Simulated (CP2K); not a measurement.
Consider 3-aminopyridine at its PBE geometry (Å).

```xyz
13

N     2.1298   -0.0784    0.5134
C     0.7856    0.0384    0.1612
C    -0.1289   -1.0072    0.3701
C    -1.4712   -0.8021    0.0602
C    -1.8758    0.4364   -0.4472
N    -1.0175    1.4508   -0.6563
C     0.2713    1.2467   -0.3593
H     2.7608    0.5818    0.0692
H     2.5060   -1.0211    0.5350
H     0.2112   -1.9612    0.7767
H    -2.1996   -1.5985    0.2128
H    -2.9212    0.6259   -0.6979
H     0.9495    2.0885   -0.5379
```

Method: CP2K XAS_TDP, all-electron GAPW, PBEh(45%), aug-cc-pVDZ, TDA, GW2X-corrected core level, no relativity.

**Question.** Where do the C K-edge lines lie, and how strong are they?

Leading lines: C2 288.36 eV, C3 287.07 eV, C4 287.17 eV, C5 287.61 eV and C7 287.37 eV. The leading line of an atom is its first one with 35 % of the strongest within 2.5 eV of its lowest line over the strength cut. Core ionisation energies at this level: C4 292.01, C5 292.25, C7 292.34, C2 293.08 and C3 292.07 eV.

The first six lines of each atom with a strength over 0.0015:

| atom | energy (eV) | states | strength, one atom | above the computed threshold |
| --- | --- | --- | --- | --- |
| C2 (bonded to 2 C and N) | 288.36 | 1 | 0.0589 |  |
|  | 291.22 | 1 | 0.0015 |  |
|  | 291.94 | 1 | 0.0019 |  |
|  | 292.18 | 1 | 0.0019 |  |
|  | 292.71 | 1 | 0.0042 |  |
|  | 292.96 | 1 | 0.0016 |  |
| C3 (bonded to 2 C and H) | 287.07 | 1 | 0.0475 |  |
|  | 289.97 | 1 | 0.0115 |  |
|  | 290.79 | 1 | 0.0020 |  |
|  | 291.23 | 1 | 0.0026 |  |
|  | 291.68 | 1 | 0.0020 |  |
|  | 291.96 | 1 | 0.0019 |  |
| C4 (bonded to 2 C and H) | 287.17 | 1 | 0.0500 |  |
|  | 289.11 | 1 | 0.0017 |  |
|  | 290.04 | 1 | 0.0109 |  |
|  | 291.66 | 1 | 0.0034 |  |
|  | 291.74 | 2 | 0.0043 |  |
|  | 292.76 | 1 | 0.0040 | yes |
| C5 (bonded to C, N and H) | 287.61 | 1 | 0.0515 |  |
|  | 289.06 | 1 | 0.0017 |  |
|  | 290.55 | 1 | 0.0091 |  |
|  | 291.19 | 1 | 0.0019 |  |
|  | 291.88 | 1 | 0.0017 |  |
|  | 292.13 | 1 | 0.0015 |  |
| C7 (bonded to C, N and H) | 287.37 | 1 | 0.0475 |  |
|  | 289.53 | 1 | 0.0023 |  |
|  | 290.48 | 1 | 0.0094 |  |
|  | 291.21 | 1 | 0.0063 |  |
|  | 291.99 | 1 | 0.0026 |  |
|  | 292.19 | 1 | 0.0028 |  |

Lines are vertical, at one geometry, with no vibrational structure. GW2X ionisation energies and lines can be off by 1 to 2 eV either way, and a good line position may hide errors that cancel. These values hold no scalar relativity, about 0.1 eV for C 1s. Rydberg lines, and the discretised continuum above threshold, depend on the basis and the box.

Run time: 48 s on 2 threads of Arm Neoverse V2, shared host (CP2K, core-level spectrum, PBEh(45%), all-electron, C5H6N2, 13 atoms, basis aug-cc-pVDZ).

[Banner, clock and machine lines of the logs are left out without a mark of their own.]

[Logs are printed without paths, hosts, clocks, repeated set-up lines and the standing remarks that a program may print on its own settings, such as how far it seeks lower states.]

[Hosts, paths, dates, database ids (printed as entryN), source tags and the programs' standing remarks are cut or masked in the printed files.]
